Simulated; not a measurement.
# TaC/AlN/NbN: predicting the conductance of a thicker barrier

How it was computed: unnamed code, plane waves with PAW datasets, PBE. Interfaces are relaxed in a short slab (with D3(BJ) where the barrier is layered), set between ideal electrode layers that go on as semi-infinite leads, and the zero-bias conductance G at 300 K comes from T(E) on a typed mesh. The error is the largest of the program's estimates from energy step, mesh, the leads' potential steps and neutrality; its separate bound for narrow resonances between the energies solved isn't counted and can be far larger. The lower electrode is TaC (rock salt 001), the upper NbN (rock salt 001) and the barrier AlN (zinc blende 001), on a net of side 3.168 Å; d is the distance between the electrodes' last planes.

Runs in hand:

| planes in the barrier | d (Å) | G (S/m²) | error (%) | lead step (meV) |
| --- | --- | --- | --- | --- |
| 5 | 9.60 | 6.05e13 | 21 | 11 |
| 7 | 11.76 | 1.62e13 | 43 | 11 |

**Question.** A further run has 9 planes, d = 13.92 Å. Fit G ∝ exp(−βd) to the rows shown and predict its conductance.

**Worked fit.** Through two points, β = ln(6.05e13 / 1.62e13) / (11.76 − 9.60) = 1.32 / 2.16 = 0.611 Å⁻¹. From the last point shown, G = 1.62e13 × exp(−0.611 × 2.16) = 4.33e12 S/m².

Check: The run gave 3.39e12 S/m², with an error estimate of 60 % and a lead step of 11 meV. The prediction is 1.28 times that, too high by 28 %. That lies within the runs' own error estimates, carried through the fit.

Caveats: The interfaces are ideal, one cell wide, strained to a common net and relaxed from one registry with their symmetry kept. PBE's gaps are too small, so true decay constants are likely larger where the Fermi level lies deep in a gap. No spin-orbit coupling, phonons, disorder or image charges enter. The rows shown are chosen by tests on error estimates (under 100 to 120 %), lead steps (under 150 meV, though the program warns over 25), intact interfaces and, for fits, a steady trend in the rows shown; the data set holds 414 series of this kind, and not all pass.

Wall times in the study that this comes from, which may hold more runs than are used here (PBE, cutoff 420 eV), all on 4 threads of Arm Neoverse V1, shared host:

| run | formula | atoms | k-mesh | wall time |
| --- | --- | --- | --- | --- |
| cell relaxation | TaC | 4 | 10×10×7 | 4.1 s |
| cell relaxation | NbN | 4 | 10×10×7 | 6 s |
| relaxation of atoms | Ta4Nb4Al5C4N8 | 25 | 8×8×1 | 4.2 min |
| SCF and transmission | Ta12Nb12Al3C12N14 | 53 | 8×8×1 | 16 min |
| SCF and transmission | Ta12Nb12Al4C12N15 | 55 | 8×8×1 | 19 min |
| SCF and transmission | Ta12Nb12Al5C12N16 | 57 | 8×8×1 | 18 min |
